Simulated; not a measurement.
# Simulated STM of Pd(100)-(2x1)-Br, hollow site, part 2 of 3

What would an STM show on Pd(100)-(2x1)-Br, hollow site at several biases?

Plane-wave DFT, PBE, built-in PAW (the session's first sound run).

So far, work function, upper face (eV): step 2 (relaxing the slab) 4.93.

## 3. Images and spectra

This step: plane-wave DFT, PBE, built-in PAW; Tersoff-Hamann images.

In the Tersoff-Hamann model the current follows the density of the states between the Fermi level and the bias, at the tip's place. That density is a faint tail, so the mesh is dense, empty bands are added and converged tightly, and narrow windows give the spectrum.

input.yaml reads:

```yaml
crystal:
  lattice:
    - [5.5012907576, 0.0, 0.0]
    - [0.0, 2.7506453788, 0.0]
    - [0.0, 0.0, 24.6220083939]
  atoms:
    - { symbol: Pd, position: [0.25, 0.5, 0.3452196045] }
    - { symbol: Pd, position: [0.75, 0.5, 0.3452196045] }
    - { symbol: Pd, position: [0.0, 0.0, 0.4242139728] }
    - { symbol: Pd, position: [0.5, 0.0, 0.4242139728] }
    - { symbol: Pd, position: [0.25, 0.5, 0.5048855552] }
    - { symbol: Pd, position: [0.75, 0.5, 0.5064816919] }
    - { symbol: Pd, position: [-0.0036532903, 0.0, 0.5876113228] }
    - { symbol: Pd, position: [0.5036532903, 0.0, 0.5876113228] }
    - { symbol: Br, position: [0.25, 0.5, 0.6692771794] }
kpoints:
  mp_grid: { grid: [12, 22, 1] }
hamiltonian:
  xc: pbe
scf:
  occupations: { method: fermi_dirac, width: 0.05 }
  convergence: { dr2_threshold: 1.0e-09 }
  n_extra_bands: 20
efield:
  axis: 3
  dipole_correction: true
  ramp_position: 0.97
  ramp_width: 0.06
output:
  band_densities:
    - { e_range: [-0.3, 0] }
    - { e_range: [-1.0, 0] }
    - { e_range: [-2.0, 0] }
    - { e_range: [0, 0.3] }
    - { e_range: [0, 1.0] }
    - { e_range: [0, 2.0] }
    - { e_range: [-2.0, -1.8] }
    - { e_range: [-1.8, -1.6] }
    - { e_range: [-1.6, -1.4] }
    - { e_range: [-1.4, -1.2] }
    - { e_range: [-1.2, -1.0] }
    - { e_range: [-1.0, -0.8] }
    - { e_range: [-0.8, -0.6] }
    - { e_range: [-0.6, -0.4] }
    - { e_range: [-0.4, -0.2] }
    - { e_range: [-0.2, 0.0] }
    - { e_range: [0.0, 0.2] }
    - { e_range: [0.2, 0.4] }
    - { e_range: [0.4, 0.6] }
    - { e_range: [0.6, 0.8] }
    - { e_range: [0.8, 1.0] }
    - { e_range: [1.0, 1.2] }
    - { e_range: [1.2, 1.4] }
    - { e_range: [1.4, 1.6] }
    - { e_range: [1.6, 1.8] }
    - { e_range: [1.8, 2.0] }
  band_residual_tolerance: 0.0001
  dos: { projected: true, e_range: [-5, 4] }
  write_potential: true
  write_density: true
  volumetric_format: npy
```

Started as:

```
dft run input.yaml --threads 4 --pin off --max-ram 6144MiB --backend cpu --events-out ev --progress --plain --runs-dir out
```

Numbers of over 12 decimals in the logs are rounded to 6 here.

The program printed:

```text
[...]
Crystal: 9 atoms, lattice volume = 372.583 Å³
Basis set: ecut = 420 eV, 7285 PW (Γ)
Bands: 96, of which v1, the nominal top of the filled ones, is band 76 counted from 1 (75 counted from 0)
Symmetry: 4 space group operations
[...]
k-points: 84 of 264
[...]
SCF iter   1: F=—  HF=-58563.863495 eV  |F-HF|=—  |Δ(HF+E_count)|=         —  Δρ=7.48e-3  dr2=1.19e0  ethr=1.77e-3  p=0.017 e·Å  D=8.34e-3 V/Å  ΔV_dip=-0.21 eV  dr2_dipole=1.59e-2  V_vac-E_F(+/−)=4.63/4.84 eV  ⟨swp⟩=8.5  Hψ=38799  notcnv=0  defer=506
[...]
SCF iter  16: F=-58563.818927 eV  HF=-58563.818927 eV  |F-HF|=1.60e-10  |Δ(HF+E_count)|=  9.24e-10  Δρ=1.58e-7  dr2=2.53e-10  ethr=1.00e-12  p=0.009 e·Å  D=4.50e-3 V/Å  ΔV_dip=-0.11 eV  dr2_dipole=2.62e-12  V_vac-E_F(+/−)=5.01/5.13 eV  ⟨swp⟩=20.4  Hψ=36378  notcnv=0
SCF 1 converged in 16 iterations: F = -58563.818927 eV  dr2 = 2.53e-10
[...]
SCF converged after 16 iterations
Free energy (F): -58563.818927 eV
[...]
Internal energy: -58563.654262 eV  (E = F + TS)
E sigma→0 (E₀):  -58563.736595 eV
Entropy (-TS):   -0.164665 eV (-18.296 meV/atom)
Fermi energy:    3.546160 eV
Dipole field:    D = 0.004494 V/Å  (p = 0.009254 e·Å, saw-weighted, corrected)
Work function:   Φ+ = 5.0148 eV   Φ− = 5.1255 eV
[...]
--- Band table (eV; the first three rows and the last of 84) ---
  k-point 0: bands = [... 72 lower, 3.2901, 3.3796, 3.4087, 3.5379, 3.5854, 3.6324, 4.9069, 4.9937, ... 16 higher]
  k-point 1: bands = [... 72 lower, 3.3235, 3.3640, 3.4186, 3.5133, 3.5901, 3.6500, 4.7299, 5.0472, ... 16 higher]
  k-point 2: bands = [... 72 lower, 3.2247, 3.3209, 3.4516, 3.5074, 3.6723, 3.7834, 4.1183, 5.3612, ... 16 higher]
  k-point 83: bands = [... 72 lower, 3.5098, 3.5701, 3.5960, 3.6534, 6.8979, 6.9213, 7.0093, 7.1306, ... 16 higher]
--- Band densities, each state counted as filled ---
  window                                       electrons  max residual (eV)  cut levels
  e_range: [-0.3, 0]                            6.795455             5.3e-6           0
  e_range: [-1, 0]                             20.075758             5.3e-6           0
  e_range: [-2, 0]                             36.962121             5.3e-6           0
  e_range: [0, 0.3]                             3.250000             1.9e-5           0
  e_range: [0, 1]                               5.250000             4.8e-5           0
  e_range: [0, 2]                               7.651515             4.8e-5           0
  e_range: [-2, -1.8]                           2.901515             2.3e-6           0
  e_range: [-1.8, -1.6]                         3.113636             2.7e-6           0
  e_range: [-1.6, -1.4]                         4.310606             2.5e-6           0
  e_range: [-1.4, -1.2]                         3.257576             2.2e-6           0
  e_range: [-1.2, -1]                           3.303030             2.0e-6           0
  e_range: [-1, -0.8]                           3.833333             2.1e-6           0
  e_range: [-0.8, -0.6]                         3.719697             2.1e-6           0
  e_range: [-0.6, -0.4]                         4.090909             1.8e-6           0
  e_range: [-0.4, -0.2]                         3.651515             1.8e-6           0
  e_range: [-0.2, 0]                            4.780303             5.3e-6           0
  e_range: [0, 0.2]                             2.810606             1.1e-5           0
  e_range: [0.2, 0.4]                           0.863636             1.9e-5           0
  e_range: [0.4, 0.6]                           0.553030             3.1e-5           0
  e_range: [0.6, 0.8]                           0.598485             4.8e-5           0
  e_range: [0.8, 1]                             0.424242             4.0e-5           0
  e_range: [1, 1.2]                             0.416667             4.1e-5           0
  e_range: [1.2, 1.4]                           0.598485             3.3e-5           0
  e_range: [1.4, 1.6]                           0.484848             1.8e-5           0
  e_range: [1.6, 1.8]                           0.446970             4.3e-5           0
  e_range: [1.8, 2]                             0.454545             2.4e-5           0
```

Elapsed: 43 s, on 4 threads of AMD EPYC 9R45 (Zen 5), shared host; peak memory 3.2 GiB.

Reading the cycles: dr2 is the Hartree energy of the density residual (eV), the measure of convergence; HF is the Harris–Foulkes estimate of the energy, which meets the free energy F at convergence.

Numbers from this step:

| Item | Value |
| --- | --- |
| energy at zero smearing | -58563.7366 eV |
| work function, upper face | 5.015 eV |
| work function, lower face | 5.125 eV |
| dipole along the normal | 0.009254 e·Å |
| decay constant at -0.3 V | 1.312 Å⁻¹ |
| decay constant at -1 V | 1.344 Å⁻¹ |
| decay constant at -2 V | 1.370 Å⁻¹ |
| decay constant at +0.3 V | 1.253 Å⁻¹ |
| decay constant at +1 V | 1.182 Å⁻¹ |
| decay constant at +2 V | 1.107 Å⁻¹ |
| step between the vacuum levels | -0.1107 eV |

Tip height over the top atom over a1 and a2. Constant current at the density 4.743e-05 e/Å^3, sample bias +1 V.

Ten even steps from '_' (1.91 Å) to '@' (3.32 Å):
```
**##%%%%@@@@@@%%%%##**++==::______::==++
**##%%@@@@@@@@@@%%##**++==::______::==++
####%%@@@@@@@@@@%%####++==::..__..::==++
##%%%%@@@@@@@@@@%%%%##**==::..__..::==**
##%%%%@@@@@@@@@@%%%%##**==--..__..--==**
##%%%%@@@@@@@@@@%%%%##**==--..__..--==**
##%%@@@@@@@@@@@@@@%%##**==--..__..--==**
##%%@@@@@@@@@@@@@@%%##**++--......--++**
##%%@@@@@@@@@@@@@@%%##**++--......--++**
##%%@@@@@@@@@@@@@@%%##**++--......--++**
##%%@@@@@@@@@@@@@@%%##**++--......--++**
##%%@@@@@@@@@@@@@@%%##**++--......--++**
##%%@@@@@@@@@@@@@@%%##**==--..__..--==**
##%%%%@@@@@@@@@@%%%%##**==--..__..--==**
##%%%%@@@@@@@@@@%%%%##**==--..__..--==**
##%%%%@@@@@@@@@@%%%%##**==::..__..::==**
####%%@@@@@@@@@@%%####++==::..__..::==++
**##%%@@@@@@@@@@%%##**++==::______::==++
**##%%%%@@@@@@%%%%##**++==::______::==++
**##%%%%@@@@@@%%%%##**++==::______::==++
```
Columns: a1 from 0 to 0.95; rows upwards: a2 from 0 to 0.95.

Tip height over the top atom over a1 and a2. Constant current at the density 1.191e-06 e/Å^3, sample bias +2 V.

Ten even steps from '0' (4.66 Å) to '9' (5.19 Å):
```
67899999876431000134
67899999876431000134
67899999876431000134
67899999876431000134
67899999876431000134
67899999876431000134
67899999876431000134
67899999876431000134
67899999876431000134
67899999876431000134
67899999876431000134
67899999876431000134
67899999876431000134
67899999876431000134
67899999876431000134
67899999876431000134
67899999876431000134
67899999876431000134
67899999876431000134
67899999876431000134
```
Columns: a1 from 0 to 0.95; rows upwards: a2 from 0 to 0.95.

Tip height over the top atom over a1 and a2. Constant current at the density 2.238e-05 e/Å^3, sample bias -0.3 V.

Values in Å, 12 rows by 16 columns, each cell a mean:
```
2.88 3.01 3.10 3.16 3.17 3.15 3.09 2.99 2.82 2.61 2.33 1.99 1.79 2.05 2.38 2.65
2.91 3.05 3.14 3.19 3.21 3.18 3.12 3.03 2.86 2.65 2.39 2.06 1.87 2.11 2.43 2.69
2.96 3.09 3.18 3.23 3.25 3.22 3.16 3.07 2.90 2.71 2.45 2.14 1.96 2.19 2.50 2.74
3.00 3.13 3.22 3.27 3.29 3.26 3.21 3.11 2.95 2.76 2.51 2.21 2.04 2.26 2.55 2.80
3.03 3.16 3.24 3.30 3.31 3.29 3.23 3.14 2.98 2.79 2.54 2.25 2.09 2.30 2.59 2.83
3.05 3.17 3.26 3.31 3.32 3.30 3.24 3.15 2.99 2.80 2.56 2.27 2.11 2.32 2.61 2.84
3.04 3.16 3.25 3.30 3.32 3.29 3.24 3.15 2.99 2.80 2.55 2.26 2.10 2.31 2.60 2.83
3.02 3.14 3.23 3.28 3.30 3.27 3.22 3.13 2.96 2.77 2.52 2.23 2.06 2.28 2.57 2.81
2.98 3.11 3.20 3.25 3.27 3.24 3.18 3.09 2.93 2.73 2.48 2.17 2.00 2.22 2.52 2.77
2.93 3.06 3.15 3.20 3.22 3.20 3.14 3.04 2.88 2.67 2.41 2.09 1.90 2.14 2.46 2.71
2.89 3.02 3.11 3.17 3.19 3.16 3.10 3.00 2.83 2.62 2.35 2.01 1.82 2.07 2.40 2.67
2.86 3.00 3.09 3.15 3.17 3.14 3.08 2.98 2.81 2.60 2.32 1.97 1.77 2.03 2.37 2.64
```
Columns: a1 from 0 to 0.95; rows upwards: a2 from 0 to 0.95.

Tip height over the top atom over a1 and a2. Constant current at the density 1.179e-07 e/Å^3, sample bias -0.3 V.

Values in Å, 12 rows by 16 columns, each cell a mean:
```
4.99 5.06 5.11 5.14 5.15 5.14 5.10 5.05 4.96 4.86 4.76 4.68 4.65 4.69 4.78 4.88
4.99 5.06 5.12 5.15 5.16 5.14 5.11 5.05 4.96 4.87 4.77 4.69 4.65 4.70 4.79 4.89
5.00 5.07 5.13 5.16 5.17 5.15 5.12 5.06 4.97 4.88 4.78 4.69 4.66 4.71 4.80 4.90
5.01 5.08 5.14 5.17 5.18 5.16 5.13 5.07 4.98 4.89 4.79 4.70 4.67 4.72 4.81 4.91
5.02 5.09 5.14 5.18 5.19 5.17 5.14 5.08 4.99 4.90 4.80 4.71 4.68 4.72 4.81 4.91
5.02 5.09 5.15 5.18 5.19 5.17 5.14 5.08 5.00 4.90 4.80 4.71 4.68 4.73 4.82 4.92
5.02 5.09 5.14 5.18 5.19 5.17 5.14 5.08 4.99 4.90 4.80 4.71 4.68 4.73 4.82 4.92
5.02 5.09 5.14 5.17 5.18 5.17 5.13 5.08 4.99 4.89 4.79 4.71 4.67 4.72 4.81 4.91
5.01 5.08 5.13 5.16 5.17 5.16 5.12 5.07 4.98 4.88 4.78 4.70 4.67 4.71 4.80 4.90
5.00 5.07 5.12 5.15 5.16 5.15 5.11 5.06 4.97 4.87 4.77 4.69 4.66 4.70 4.79 4.89
4.99 5.06 5.11 5.14 5.15 5.14 5.10 5.05 4.96 4.87 4.77 4.68 4.65 4.69 4.78 4.88
4.98 5.06 5.11 5.14 5.15 5.14 5.10 5.05 4.96 4.86 4.76 4.68 4.65 4.69 4.78 4.88
```
Columns: a1 from 0 to 0.95; rows upwards: a2 from 0 to 0.95.

Density over a1 and a2. Constant height 5 Å over the top atom, sample bias +1 V.

Ten even steps from '0' (2.02 × 1e-7 e/Å³) to '9' (6.75 × 1e-7 e/Å³):
```
45789998754210000012
45789998754210000012
45789998754210000012
45789998754210000012
45789998754310000013
46789998764310000013
46789998764310000013
46789998764310000013
46789998764310000013
46789998764310000013
46789998764310000013
46789998764310000013
46789998764310000013
46789998764310000013
45789998754310000013
45789998754210000012
45789998754210000012
45789998754210000012
45789998754210000012
45789998754210000012
```
Columns: a1 from 0 to 0.95; rows upwards: a2 from 0 to 0.95.

The local density of states 4 A over the top atom by energy, zero at the Fermi level; values in e/(Å³ eV):

```tsv
energy (eV)	mean over the cell	over Br (atom 9)	over Pd (atom 7)
-1.90	7.0e-7	1.6e-6	5.2e-7
-1.70	7.3e-7	1.4e-6	6.1e-7
-1.50	1.3e-6	2.7e-6	1.1e-6
-1.30	1.4e-6	2.8e-6	1.2e-6
-1.10	1.7e-6	3.3e-6	1.5e-6
-0.90	1.6e-6	2.9e-6	1.5e-6
-0.70	2.7e-6	5.3e-6	2.3e-6
-0.50	2.7e-6	4.8e-6	2.5e-6
-0.30	4.4e-6	8.2e-6	4.0e-6
-0.10	5.2e-6	1.1e-5	4.2e-6
0.10	4.1e-6	7.8e-6	3.6e-6
0.30	3.3e-6	6.4e-6	2.9e-6
0.50	3.7e-6	6.4e-6	3.3e-6
0.70	6.3e-6	1.1e-5	5.9e-6
0.90	5.0e-6	9.4e-6	4.5e-6
1.10	4.7e-6	8.8e-6	4.3e-6
1.30	6.2e-6	1.1e-5	5.7e-6
1.50	2.7e-6	4.9e-6	2.3e-6
1.70	6.8e-6	1.3e-5	6.1e-6
1.90	1.1e-5	1.8e-5	1.1e-5
```

States from 0 to 0.3 eV. The planar mean of the window's density by height over the top atom:

```tsv
height over the top atom (Å)	planar mean of the window's density (e/Å³)
1.50	5.9e-4
1.75	3.2e-4
2.00	1.7e-4
2.25	9.4e-5
2.50	5.0e-5
2.75	2.7e-5
3.00	1.5e-5
3.25	7.8e-6
3.50	4.2e-6
3.75	2.2e-6
4.00	1.2e-6
4.25	6.3e-7
4.50	3.4e-7
4.75	1.8e-7
5.00	9.7e-8
5.25	5.2e-8
5.50	2.8e-8
5.75	1.5e-8
6.00	8.3e-9
6.25	4.5e-9
6.50	2.5e-9
6.75	1.4e-9
```

Projected DOS per atom over height of the atomic layer and energy from the Fermi level. Layers: Pd2 Pd2 Pd2 Pd2 Br from below.

Values in states/eV, 22 rows by 5 columns, each cell a mean:
```
0.01 0.02 0.01 0.01 0.02
0.01 0.02 0.02 0.01 0.02
0.02 0.03 0.02 0.02 0.03
0.02 0.04 0.03 0.03 0.03
0.03 0.03 0.04 0.04 0.04
0.03 0.04 0.04 0.05 0.04
0.04 0.05 0.06 0.09 0.55
0.05 0.07 0.08 0.10 0.26
0.28 0.15 0.17 0.28 0.28
1.56 1.80 1.87 1.41 0.50
2.42 2.35 2.21 2.25 0.69
2.84 1.72 1.65 2.65 0.54
2.27 1.60 1.56 2.41 0.46
2.88 1.62 1.80 2.49 0.52
2.50 1.21 1.48 2.23 0.52
2.28 2.75 2.62 2.00 0.40
1.63 1.70 2.17 1.69 0.75
1.46 1.37 1.62 1.55 0.61
1.60 1.86 1.85 1.85 0.89
1.36 2.33 1.66 1.28 1.08
0.89 2.72 2.37 0.99 1.66
0.23 0.90 1.00 0.63 1.46
```
Columns: height of the atomic layer (Å) from 8.5 to 16.5; rows upwards: energy from the Fermi level (eV) from -4.97 to 3.92.

Band density in the ca plane at fractional y = 0.500, with atoms of Pd and Br within 0.2 Å of it.

Values in Å⁻³, 8 rows by 16 columns, each cell a mean:
```
0.03 0.05 0.00 0.00 0.04 0.06 0.01 0.00 0.00 0.00 0.00 0.00 0.00 0.00 0.00 0.00
0.15 0.32 0.02 0.00 0.21 0.37 0.02 0.00 0.00 0.00 0.00 0.00 0.00 0.00 0.00 0.00
0.12 0.23 0.01 0.00 0.16 0.28 0.01 0.00 0.00 0.00 0.00 0.00 0.00 0.00 0.00 0.00
0.02 0.02 0.00 0.00 0.01 0.02 0.00 0.00 0.00 0.00 0.00 0.00 0.00 0.00 0.00 0.00
0.03 0.05 0.00 0.00 0.04 0.07 0.01 0.00 0.01 0.03 0.01 0.00 0.00 0.00 0.00 0.00
0.15 0.33 0.02 0.00 0.25 0.40 0.02 0.00 0.03 0.03 0.01 0.00 0.00 0.00 0.00 0.00
0.12 0.24 0.01 0.00 0.20 0.31 0.02 0.00 0.03 0.03 0.01 0.00 0.00 0.00 0.00 0.00
0.02 0.02 0.00 0.00 0.02 0.03 0.00 0.00 0.01 0.02 0.00 0.00 0.00 0.00 0.00 0.00
```
Columns run along c (16.0 Å, from fractional 0.30 to 0.95 of the cell), rows up along a (5.5 Å). Atoms in or near the plane, at fractional coordinates: Pd at (0.35, 0.25), Pd at (0.35, 0.75), Pd at (0.50, 0.25), Pd at (0.51, 0.75), Br at (0.67, 0.25).

Band density in the ca plane at fractional y = 0.500, with atoms of Pd and Br within 0.2 Å of it.

Values in Å⁻³, 8 rows by 16 columns, each cell a mean:
```
0.1 0.1 0.0 0.0 0.1 0.1 0.0 0.0 0.0 0.0 0.0 0.0 0.0 0.0 0.0 0.0
0.6 1.1 0.1 0.0 0.4 0.8 0.0 0.0 0.0 0.0 0.0 0.0 0.0 0.0 0.0 0.0
0.4 0.8 0.1 0.0 0.3 0.6 0.0 0.0 0.0 0.0 0.0 0.0 0.0 0.0 0.0 0.0
0.1 0.1 0.0 0.0 0.0 0.1 0.0 0.0 0.0 0.0 0.0 0.0 0.0 0.0 0.0 0.0
0.1 0.2 0.0 0.0 0.1 0.1 0.0 0.0 0.0 0.1 0.0 0.0 0.0 0.0 0.0 0.0
0.6 1.2 0.1 0.0 0.6 0.9 0.1 0.0 0.1 0.1 0.0 0.0 0.0 0.0 0.0 0.0
0.4 0.8 0.1 0.0 0.4 0.7 0.0 0.0 0.1 0.1 0.0 0.0 0.0 0.0 0.0 0.0
0.1 0.1 0.0 0.0 0.0 0.1 0.0 0.0 0.0 0.0 0.0 0.0 0.0 0.0 0.0 0.0
```
Columns run along c (16.0 Å, from fractional 0.30 to 0.95 of the cell), rows up along a (5.5 Å). Atoms in or near the plane, at fractional coordinates: Pd at (0.35, 0.25), Pd at (0.35, 0.75), Pd at (0.50, 0.25), Pd at (0.51, 0.75), Br at (0.67, 0.25).

Band density in the ca plane at fractional y = 0.500, with atoms of Pd and Br within 0.2 Å of it.

Ten steps, logarithmic in the rise over the least value, from '0' (0.0 Å⁻³) to '9' (3.0 Å⁻³), each cell a mean:
```
23433211221123321112211000000000000000000000
35676421111246653112211000000000000000000000
47899631012468875211111000000000000000000000
58999741002479986310110000000000000000000000
47898631012468875211111000000000000000000000
35666421111246653112211000000000000000000000
23333211221123321112211000000000000000000000
22322111221112211112210011110000000000000000
24554311111234542112111233321000000000000000
46887531111367764211101344331000000000000000
58999741012589986310002430332000000000000000
58999741012589986310002430332000000000000000
46787531111367764211101344331000000000000000
24554311111234532112111233321000000000000000
22322111221112211112210011110000000000000000
```
Columns run along c (16.0 Å, from fractional 0.30 to 0.95 of the cell), rows up along a (5.5 Å). Atoms in or near the plane, at fractional coordinates: Pd at (0.35, 0.25), Pd at (0.35, 0.75), Pd at (0.50, 0.25), Pd at (0.51, 0.75), Br at (0.67, 0.25).

By hand: a state at energy E under a flat barrier decays with κ = 0.512 √(barrier in eV) Å⁻¹. For the window at +0.3 V the mean barrier is 5.01 − (+0.15) = 4.86 eV, so κ = 1.13 Å⁻¹ for states at the zone centre; the fit gives 1.25 Å⁻¹. It is larger, as for states with momentum along the surface, which decay faster.

Over the biases and setpoints the corrugation runs from 0.53 to 1.6 Å.

[end of part 2 of 3]

[Logs are printed without paths, hosts, clocks, repeated set-up lines and the standing remarks that a program may print on its own settings, such as how far it seeks lower states.]

[Hosts, paths, dates, database ids (printed as entryN), source tags and the programs' standing remarks are cut or masked in the printed files.]
